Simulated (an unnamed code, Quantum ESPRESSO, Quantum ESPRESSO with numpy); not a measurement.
# MgH2 (invented, CdI2 type): band edges in two programs, part 3 of 4

Wanted: the same band-edge quantities of MgH2 (invented, CdI2 type) from two programs at one cell.

Quantum ESPRESSO 7.5 and the unnamed code; DFT LDA, scalar-relativistic, plane waves, GBRV ultrasoft pseudopotentials (the session's first sound run).

So far, gap on the ground-state mesh (eV): step 2 (ground state, Quantum ESPRESSO) 3.65.

### Step 6. Deformation potentials, Quantum ESPRESSO

Levels of different cells share no zero. Differences between bands need none; single edges are taken against the potential at the nuclei and a deep semicore band.

Numbers from this step:

| Item | Value |
| --- | --- |
| modulus for uniform scaling (Voigt) | 36.1 GPa |
| conduction volume potential | 1.341 eV, from the deepest semicore band |
| valence volume potential | 1.506 eV, from the deepest semicore band |
| longitudinal constants | 121.6, 121.6, 17.2 GPa, along x, y and z of the run's Cartesian frame, ions relaxed |
| effective acoustic potentials | 2.99, 3.74 eV, electrons and holes, as the scattering model takes them: the volume part, with a shear part where a uniaxial potential or b and d were obtained; below cubic symmetry the r.m.s. over the strain directions that were run, each counted once |
| bulk modulus | 14.5 GPa |
| volume deformation potential of the gap | -0.165 eV, dE_gap/dlnV |
| pressure coefficient of the gap | -261.2 meV/GPa |

Central differences at +-0.01; hydro per unit volume strain; mean over a degenerate set; potential at the nuclei: smooth potential under a Gaussian of 0.2 Å, mean over atoms; neither reference gives absolute potentials. Deformation, by row:

```csv
strain,band,point,kx (Å⁻¹),ky (Å⁻¹),kz (Å⁻¹),"dE/d(strain), from the electrostatic potential at the nuclei (eV)",the same from the deepest semicore band (eV),lowest branch less the mean (eV),highest branch less the mean (eV)
hydro,conduction,"(0,0.45,-0.39)",-0.945,0.545,0.581,0.086,1.341,-,-
hydro,conduction,K,-1.412,0,0,-2.589,-1.334,-,-
hydro,valence,Γ-K 0.55,-0.782,0.001,0,0.251,1.506,-,-
xx,conduction,"(0,0.45,-0.39)",-0.945,0.545,0.581,-3.303,-1.464,-,-
xx,conduction,"(0,0.45,-0.39)",0,-1.091,0.581,4.483,6.322,-,-
xx,conduction,K,-1.412,0,0,-5.953,-4.114,-,-
xx,valence,Γ-K 0.55,-0.782,0.001,0,1.041,2.88,-,-
xx,valence,Γ-K 0.55,-0.39,-0.677,0,2.678,4.517,-,-
xx,valence,Γ-K 0.55,-0.392,-0.676,0,2.666,4.505,-,-
zz,conduction,"(0,0.45,-0.39)",-0.945,0.545,0.581,1.675,1.762,-,-
zz,conduction,K,-1.412,0,0,4.141,4.228,-,-
zz,valence,Γ-K 0.55,-0.782,0.001,0,-3.497,-3.41,-,-
```

One per cent more volume, by uniform scaling, moves the gap of 3.49 eV by -2 meV.

### Step 7. Zone-centre phonons and dielectric response, Quantum ESPRESSO

Polar scattering is set by the two dielectric constants and the longitudinal optical modes, which linear response at the zone centre gives.

This step: DFT LDA, scalar-relativistic, plane waves, GBRV ultrasoft pseudopotentials (Quantum ESPRESSO 7.5).

Input file ph.in:

```
phonons
&INPUTPH
  prefix = 'x'
  outdir = './tmp'
  fildyn = 'g.dyn'
  tr2_ph = 1.0d-16
  epsil  = .true.
/
0.000000000 0.000000000 0.000000000
```

Input file scf.in:

```
&CONTROL
  calculation = 'scf'
  prefix      = 'x'
  outdir      = './tmp'
  pseudo_dir  = './pseudo'
  tprnfor     = .true.
  tstress     = .true.
/
&SYSTEM
  ibrav       = 0
  nat         = 3
  ntyp        = 2
  ecutwfc     = 45.0
  ecutrho     = 270.0
  occupations = 'fixed'
  nbnd        = 8
/
&ELECTRONS
  conv_thr         = 1.0d-12
  mixing_beta      = 0.7
  electron_maxstep = 100
/
ATOMIC_SPECIES
 Mg     24.3050  Mg.upf
 H       1.0080  H.upf
CELL_PARAMETERS angstrom
     2.967122935    0.000000000    0.000000000
    -1.483561467    2.569603838    0.000000000
     0.000000000    0.000000000    4.183560122
ATOMIC_POSITIONS crystal
 Mg     0.000000000   0.000000000   0.000000000
 H      0.333333333   0.666666667   0.223590571
 H      0.666666667   0.333333333   0.776409429
K_POINTS automatic
 9 9 4 0 0 0
```

Run with:

```console
$ OMP_NUM_THREADS=1 mpirun -n 4 ph.x -nk 4 -in ph.in > ph.out
```

The program printed:

```text
[banner, memory and clock lines left out]
Program PHONON v.7.5

     ./tmp/x.save/

     IMPORTANT: XC functional enforced from input :
     Exchange-correlation= PZ
                           (   1   1   0   0   0   0   0)
     Any further DFT definition will be discarded
     Please, verify this is what you really want

     G-vector sticks info

     Reading collected, re-writing distributed wavefunctions in ./tmp/

     Number and degeneracy of irreps per q-point
       N         xq(1)         xq(2)         xq(3)   N irreps
       1   0.000000000   0.000000000   0.000000000       6
        1   2   1   1   2   2

     Calculation of q =    0.0000000   0.0000000   0.0000000

     phonons

     bravais-lattice index     =            0
     lattice parameter (alat)  =       5.6070  a.u.
     unit-cell volume          =     215.2506 (a.u.)^3
     number of atoms/cell      =            3
     number of atomic types    =            2
     kinetic-energy cut-off    =      45.0000  Ry
     charge density cut-off    =     270.0000  Ry
     convergence threshold     =      1.0E-16
     beta                      =       0.7000
     number of iterations used =            4
     Exchange-correlation= PZ
                           (   1   1   0   0   0   0   0)

     celldm(1)=    5.60705  celldm(2)=    0.00000  celldm(3)=    0.00000
     celldm(4)=    0.00000  celldm(5)=    0.00000  celldm(6)=    0.00000

     crystal axes: (cart. coord. in units of alat)
               a(1) = (  1.0000  0.0000  0.0000 )
               a(2) = ( -0.5000  0.8660  0.0000 )
               a(3) = (  0.0000  0.0000  1.4100 )

     reciprocal axes: (cart. coord. in units 2 pi/alat)
               b(1) = (  1.0000  0.5774 -0.0000 )
               b(2) = (  0.0000  1.1547  0.0000 )
               b(3) = (  0.0000 -0.0000  0.7092 )

     Atoms inside the unit cell:

     Cartesian axes

     site n.  atom      mass           positions (alat units)
        1  Mg     24.3050   tau(    1) = (    0.00000    0.00000    0.00000  )
        2  H       1.0080   tau(    2) = (   -0.00000    0.57735    0.31526  )
        3  H       1.0080   tau(    3) = (    0.50000    0.28868    1.09472  )

     Computing dynamical matrix for
                    q = (   0.0000000   0.0000000   0.0000000 )

     13 Sym.Ops. (with q -> -q+G )

     G cutoff =  215.0170  (  16187 G-vectors)     FFT grid: ( 30, 30, 45)
     G cutoff =  143.3447  (   8763 G-vectors)  smooth grid: ( 24, 24, 36)
     number of k points=    43
                       cart. coord. in units 2pi/alat
        k(    1) = (   0.0000000   0.0000000   0.0000000), wk =   0.0061728
        k(    2) = (   0.0000000   0.0000000   0.1773085), wk =   0.0123457
        k(    3) = (   0.0000000   0.0000000  -0.3546170), wk =   0.0061728
        k(    4) = (   0.0000000   0.1283001   0.0000000), wk =   0.0370370
        k(    5) = (   0.0000000   0.1283001   0.1773085), wk =   0.0370370
        k(    6) = (   0.0000000   0.1283001  -0.3546170), wk =   0.0370370
        k(    7) = (   0.0000000   0.2566001   0.0000000), wk =   0.0370370
        k(    8) = (   0.0000000   0.2566001   0.1773085), wk =   0.0370370
        k(    9) = (   0.0000000   0.2566001  -0.3546170), wk =   0.0370370
        k(   10) = (   0.0000000   0.3849002   0.0000000), wk =   0.0370370
        k(   11) = (   0.0000000   0.3849002   0.1773085), wk =   0.0370370
        k(   12) = (   0.0000000   0.3849002  -0.3546170), wk =   0.0370370
        k(   13) = (   0.0000000   0.5132002   0.0000000), wk =   0.0370370
        k(   14) = (   0.0000000   0.5132002   0.1773085), wk =   0.0370370
        k(   15) = (   0.0000000   0.5132002  -0.3546170), wk =   0.0370370
        k(   16) = (   0.1111111   0.1924501   0.0000000), wk =   0.0370370
[...]
k(   36) = (   0.3333333   0.5773503  -0.3546170), wk =   0.0123457
        k(   37) = (   0.0000000   0.1283001  -0.1773085), wk =   0.0370370
        k(   38) = (   0.0000000   0.2566001  -0.1773085), wk =   0.0370370
        k(   39) = (   0.0000000   0.3849002  -0.1773085), wk =   0.0370370
        k(   40) = (   0.0000000   0.5132002  -0.1773085), wk =   0.0370370
        k(   41) = (  -0.1111111   0.3207501  -0.1773085), wk =   0.0740741
        k(   42) = (  -0.1111111   0.4490502  -0.1773085), wk =   0.0740741
        k(   43) = (  -0.2222222   0.5132002  -0.1773085), wk =   0.0740741

     PseudoPot. # 1 for Mg read from file:
     ./pseudo/Mg.upf
     Pseudo is Ultrasoft, Zval = 10.0
     Using radial grid of  821 points,  7 beta functions with:
                l(1) =   0
                l(2) =   0
                l(3) =   0
                l(4) =   1
                l(5) =   1
                l(6) =   2
                l(7) =   2
     Q(r) pseudized with  8 coefficients,  rinner =    1.200   1.200   1.200
                                                       1.200   1.200

     PseudoPot. # 2 for H  read from file:
     ./pseudo/H.upf
     Pseudo is Ultrasoft, Zval =  1.0
     Using radial grid of  615 points,  2 beta functions with:
                l(1) =   0
                l(2) =   0
     Q(r) pseudized with  8 coefficients,  rinner =    0.700

     Mode symmetry, D_3d (-3m)  point group:

     Electric field:
     Dielectric constant
     Born effective charges as d Force / d E

     Atomic displacements:
     There are    6 irreducible representations

     Representation     1      1 modes -  To be done

     Representation     2      2 modes -  To be done

     Representation     3      1 modes -  To be done

     Representation     4      1 modes -  To be done

     Representation     5      2 modes -  To be done

     Representation     6      2 modes -  To be done

     Alpha used in Ewald sum =   2.7000

     Electric Fields Calculation

      thresh= 1.000E-02 alpha_mix =  0.700 |ddv_scf|^2 =  2.286E-07

      thresh= 4.781E-05 alpha_mix =  0.700 |ddv_scf|^2 =  1.293E-08

      thresh= 1.137E-05 alpha_mix =  0.700 |ddv_scf|^2 =  1.862E-10

      thresh= 1.365E-06 alpha_mix =  0.700 |ddv_scf|^2 =  4.940E-12

      thresh= 2.223E-07 alpha_mix =  0.700 |ddv_scf|^2 =  2.580E-14

      thresh= 1.606E-08 alpha_mix =  0.700 |ddv_scf|^2 =  6.044E-17

     End of electric fields calculation

          Dielectric constant in cartesian axis

          (       4.214046956      -0.000000001       0.000000000 )
          (      -0.000000001       4.214046956       0.000000000 )
          (       0.000000000       0.000000000       3.523354759 )

          Effective charges (d Force / dE) in cartesian axis without acoustic sum rule applied (asr)

           atom    1  Mg    Mean Z*:        1.69544
      Ex  (        1.93500        0.00000        0.00000 )
      Ey  (        0.00000        1.93500       -0.00000 )
      Ez  (        0.00000        0.00000        1.21633 )
           atom    2  H     Mean Z*:       -0.85183
      Ex  (       -0.96757        0.00000        0.00000 )
      Ey  (        0.00000       -0.96757        0.00000 )
      Ez  (        0.00000       -0.00000       -0.62036 )
           atom    3  H     Mean Z*:       -0.85183
      Ex  (       -0.96757        0.00000       -0.00000 )
      Ey  (        0.00000       -0.96757        0.00000 )
      Ez  (       -0.00000        0.00000       -0.62036 )

          Effective charges Sum: Mean:       -0.00822
             -0.00014        0.00000       -0.00000
              0.00000       -0.00014       -0.00000
             -0.00000       -0.00000       -0.02438

          Effective charges (d Force / dE) in cartesian axis with asr applied:
           atom    1  Mg    Mean Z*:        1.69818
      E*x (        1.93504        0.00000        0.00000 )
      E*y (        0.00000        1.93504       -0.00000 )
      E*z (        0.00000        0.00000        1.22446 )
           atom    2  H     Mean Z*:       -0.84909
      E*x (       -0.96752       -0.00000        0.00000 )
      E*y (       -0.00000       -0.96752        0.00000 )
      E*z (        0.00000       -0.00000       -0.61223 )
           atom    3  H     Mean Z*:       -0.84909
      E*x (       -0.96752       -0.00000       -0.00000 )
      E*y (       -0.00000       -0.96752        0.00000 )
      E*z (       -0.00000        0.00000       -0.61223 )

     Representation #   1 mode #   1

     Self-consistent Calculation

      thresh= 1.000E-02 alpha_mix =  0.700 |ddv_scf|^2 =  7.052E-07

      thresh= 8.398E-05 alpha_mix =  0.700 |ddv_scf|^2 =  2.084E-08

      thresh= 1.444E-05 alpha_mix =  0.700 |ddv_scf|^2 =  2.711E-11

      thresh= 5.206E-07 alpha_mix =  0.700 |ddv_scf|^2 =  2.633E-12

      thresh= 1.623E-07 alpha_mix =  0.700 |ddv_scf|^2 =  2.685E-15

      thresh= 5.182E-09 alpha_mix =  0.700 |ddv_scf|^2 =  7.935E-17

     End of self-consistent calculation

     Convergence has been achieved

     Representation #   2 modes #   2   3

     Self-consistent Calculation

      thresh= 1.000E-02 alpha_mix =  0.700 |ddv_scf|^2 =  1.307E-08

      thresh= 1.143E-05 alpha_mix =  0.700 |ddv_scf|^2 =  2.610E-10

      thresh= 1.616E-06 alpha_mix =  0.700 |ddv_scf|^2 =  9.826E-13

      thresh= 9.912E-08 alpha_mix =  0.700 |ddv_scf|^2 =  1.192E-15

[...]
End of self-consistent calculation

     Convergence has been achieved

     Representation #   3 mode #   4

     Self-consistent Calculation

[...]
End of self-consistent calculation

     Convergence has been achieved

     Representation #   4 mode #   5

     Self-consistent Calculation

[...]
End of self-consistent calculation

     Convergence has been achieved

     Representation #   5 modes #   6   7

     Self-consistent Calculation

[...]
thresh= 1.246E-08 alpha_mix =  0.700 |ddv_scf|^2 =  4.071E-17

     End of self-consistent calculation

     Convergence has been achieved

     Representation #   6 modes #   8   9

     Self-consistent Calculation

      thresh= 1.000E-02 alpha_mix =  0.700 |ddv_scf|^2 =  7.427E-06

      thresh= 2.725E-04 alpha_mix =  0.700 |ddv_scf|^2 =  4.619E-08

      thresh= 2.149E-05 alpha_mix =  0.700 |ddv_scf|^2 =  3.814E-10

      thresh= 1.953E-06 alpha_mix =  0.700 |ddv_scf|^2 =  1.745E-12

      thresh= 1.321E-07 alpha_mix =  0.700 |ddv_scf|^2 =  3.808E-15

      thresh= 6.171E-09 alpha_mix =  0.700 |ddv_scf|^2 =  1.519E-16

      thresh= 1.233E-09 alpha_mix =  0.700 |ddv_scf|^2 =  1.588E-19

     End of self-consistent calculation

     Convergence has been achieved

     Number of q in the star =    1
     List of q in the star:
          1   0.000000000   0.000000000   0.000000000

          Dielectric constant in cartesian axis

          (       4.214046956      -0.000000001       0.000000000 )
          (      -0.000000001       4.214046956       0.000000000 )
          (       0.000000000       0.000000000       3.523354759 )

          Effective charges (d Force / dE) in cartesian axis without acoustic sum rule applied (asr)

           atom    1  Mg    Mean Z*:        1.69544
      Ex  (        1.93500        0.00000        0.00000 )
      Ey  (        0.00000        1.93500       -0.00000 )
      Ez  (        0.00000        0.00000        1.21633 )
           atom    2  H     Mean Z*:       -0.85183
      Ex  (       -0.96757        0.00000        0.00000 )
      Ey  (        0.00000       -0.96757        0.00000 )
      Ez  (        0.00000       -0.00000       -0.62036 )
           atom    3  H     Mean Z*:       -0.85183
      Ex  (       -0.96757        0.00000       -0.00000 )
      Ey  (        0.00000       -0.96757        0.00000 )
      Ez  (       -0.00000        0.00000       -0.62036 )

          Effective charges Sum: Mean:       -0.00822
             -0.00014        0.00000       -0.00000
              0.00000       -0.00014       -0.00000
             -0.00000       -0.00000       -0.02438

          Effective charges (d Force / dE) in cartesian axis with asr applied:
           atom    1  Mg    Mean Z*:        1.69818
      E*x (        1.93504        0.00000        0.00000 )
      E*y (        0.00000        1.93504       -0.00000 )
      E*z (        0.00000        0.00000        1.22446 )
           atom    2  H     Mean Z*:       -0.84909
      E*x (       -0.96752       -0.00000        0.00000 )
      E*y (       -0.00000       -0.96752        0.00000 )
      E*z (        0.00000       -0.00000       -0.61223 )
           atom    3  H     Mean Z*:       -0.84909
      E*x (       -0.96752       -0.00000       -0.00000 )
      E*y (       -0.00000       -0.96752        0.00000 )
      E*z (       -0.00000        0.00000       -0.61223 )

     Diagonalizing the dynamical matrix

     q = (    0.000000000   0.000000000   0.000000000 )

 **************************************************************************
     freq (    1) =      -0.712725 [THz] =     -23.773951 [cm-1]
     freq (    2) =      -0.712725 [THz] =     -23.773951 [cm-1]
     freq (    3) =      -0.334963 [THz] =     -11.173167 [cm-1]
     freq (    4) =      24.895146 [THz] =     830.412695 [cm-1]
     freq (    5) =      25.745548 [THz] =     858.779056 [cm-1]
     freq (    6) =      25.745548 [THz] =     858.779056 [cm-1]
     freq (    7) =      31.111862 [THz] =    1037.780019 [cm-1]
     freq (    8) =      33.060619 [THz] =    1102.783544 [cm-1]
     freq (    9) =      33.060619 [THz] =    1102.783545 [cm-1]
 **************************************************************************

     Mode symmetry, D_3d (-3m)  point group:

     freq (   1-   2) =        -23.8  [cm-1]   --> E_u  L_3'       I
     freq (   3-   3) =        -11.2  [cm-1]   --> A_2u L_2'       I
     freq (   4-   4) =        830.4  [cm-1]   --> A_2u L_2'       I
     freq (   5-   6) =        858.8  [cm-1]   --> E_u  L_3'       I
     freq (   7-   7) =       1037.8  [cm-1]   --> A_1g L_1        R
     freq (   8-   9) =       1102.8  [cm-1]   --> E_g  L_3        R
```

ε∞:

```
4.21 0.00 0.00
0.00 4.21 0.00
0.00 0.00 3.52
```

Born charge (rows field, columns displacement), before the sum rule (e), principal values of the symmetric part by kind of site:

| atom | atoms with these values | low | middle | high | mean |
| --- | --- | --- | --- | --- | --- |
| Mg1 | 1 | 1.22 | 1.94 | 1.94 | 1.70 |
| H2 | 2 | -0.97 | -0.97 | -0.62 | -0.85 |

In full for Mg1:

```
1.94 0.00 0.00
0.00 1.94 0.00
0.00 0.00 1.22
```

Normalised displacements of the dynamical-matrix file; no sum rule. Modes at Γ, with each element's share of the kinetic energy (negative means imaginary):

```csv
mode,frequency (cm⁻¹),symmetry,Mg %,H %
1,-23.8,E_u L_3' I,92,8
2,-23.8,E_u L_3' I,92,8
3,-11.2,A_2u L_2' I,92,8
4,830.4,A_2u L_2' I,8,92
5,858.8,E_u L_3' I,8,92
6,858.8,E_u L_3' I,8,92
7,1037.8,A_1g L_1 R,0,100
8,1102.8,E_g L_3 R,0,100
9,1102.8,E_g L_3 R,0,100
```

Displacements in mode 2 (-23.8 cm⁻¹), the largest set to 1:
```
Mg1 -0.76 -1.00  0.00
H2  -0.76 -1.00  0.00
H3  -0.76 -1.00  0.00
```

Displacements in mode 4 (830.4 cm⁻¹), the largest set to 1:
```
Mg1  0.00  0.00  0.08
H2   0.00  0.00 -1.00
H3   0.00  0.00 -1.00
```

The three lowest modes stand at up to 24 cm⁻¹ in size, where pure translations would give zero.

### Step 8. Modes, infrared intensities and the static constant, Quantum ESPRESSO

The dynamical matrix is diagonalised with the sum rule, and the modes' dipoles give the ionic part of the static constant.

Input file dynmat.in:

```
&INPUT
  fildyn = 'g.dyn'
  asr    = 'simple'
  fileig = 'dynmat.eig'
  lperm  = .true.
/
```

Run with:

```console
$ dynmat.x -in dynmat.in > dynmat.out
```

The program printed:

```text
[banner, memory and clock lines left out]
Program DYNMAT v.7.5

     Reading Dynamical Matrix from file g.dyn
     ...Force constants read
     ...epsilon and Z* read
     A direction for q was not specified:TO-LO splitting will be absent

     Polarizability (A^3 units)
     multiply by 0.501352 for Clausius-Mossotti correction
         8.158120   -0.000000    0.000000
        -0.000000    8.158120    0.000000
         0.000000    0.000000    6.404956

     IR activities are in (D/A)^2/amu units

# mode   [cm-1]    [THz]      IR
    1     -0.00   -0.0000    0.0000
    2      0.00    0.0000    0.0000
    3      0.00    0.0000    0.0000
    4    830.51   24.8980   18.5811
    5    859.77   25.7751   46.4050
    6    859.77   25.7751   46.4050
    7   1037.86   31.1142    0.0000
    8   1103.60   33.0850    0.0000
    9   1103.60   33.0850    0.0000

Electronic dielectric permittivity tensor (relative, adimensional)
         4.214047   -0.000000    0.000000
        -0.000000    4.214047    0.000000
         0.000000    0.000000    3.523355

 ... with zone-center polar mode contributions
         8.411742    0.000000   -0.000000
         0.000000    8.411742   -0.000000
        -0.000000   -0.000000    5.324667

0    -0.000000   0.000000   )
 ( -0.698176   0.000000     0.112026   0.000000     0.000000   0.000000   )
 (  0.698176   0.000000    -0.112026   0.000000     0.000000   0.000000   )
     freq (    9) =      33.085041 [THz] =    1103.598174 [cm-1]
 ( -0.000000   0.000000    -0.000000   0.000000    -0.000000   0.000000   )
 ( -0.112026   0.000000    -0.698176   0.000000     0.000000   0.000000   )
 (  0.112026   0.000000     0.698176   0.000000    -0.000000   0.000000   )
 **************************************************************************
```

Unit eigenvectors of the mass-weighted matrix after the sum rule; no LO-TO term. The modes at Γ (shares of kinetic energy by element, %):

```csv
mode,frequency (cm⁻¹),symmetry,Mg %,H %
1,0.0,E_u L_3' I,92,8
2,0.0,E_u L_3' I,92,8
3,0.0,A_2u L_2' I,92,8
4,830.5,A_2u L_2' I,8,92
5,859.8,E_u L_3' I,8,92
6,859.8,E_u L_3' I,8,92
7,1037.9,A_1g L_1 R,0,100
8,1103.6,E_g L_3 R,0,100
9,1103.6,E_g L_3 R,0,100
```

Displacements in mode 4 (830.5 cm⁻¹), the largest set to 1:
```
Mg1  0.00  0.00 -0.08
H2   0.00  0.00  1.00
H3   0.00  0.00  1.00
```

Displacements in mode 7 (1037.9 cm⁻¹), the largest set to 1:
```
Mg1  0.00  0.00  0.00
H2   0.00  0.00  1.00
H3   0.00  0.00 -1.00
```

Each mode apart, no LO-TO term. Infrared lines, with heights relative to the strongest:

| position (cm⁻¹) | lines merged | label | IR intensity, relative |
| --- | --- | --- | --- |
| 831 | 1 | A_2u L_2' I | 20 |
| 860 | 2 | E_u L_3' I | 100 |
| 1038 | 1 | A_1g L_1 R | 0.0 |
| 1104 | 2 | E_g L_3 R | 0.0 |

ε₀ (ions relaxed, fixed cell):

```
8.41 0.00 0.00
0.00 8.41 0.00
0.00 0.00 5.32
```

The highest mode in this list at Γ, 1103.6 cm⁻¹, is mostly motion of H (100 % of the kinetic energy). The infrared spectrum is led by the line at 860 cm⁻¹ (E_u L_3' I), followed by 831 (A_2u L_2' I).

(Continued in part 4 of 4.)

[Launcher and loader lines and one remark on files are left out of these logs.]

[Logs are printed without paths, hosts, clocks, repeated set-up lines and the standing remarks that a program may print on its own settings, such as how far it seeks lower states.]

[Hosts, paths, dates, database ids (printed as entryN), source tags and the programs' standing remarks are cut or masked in the printed files.]
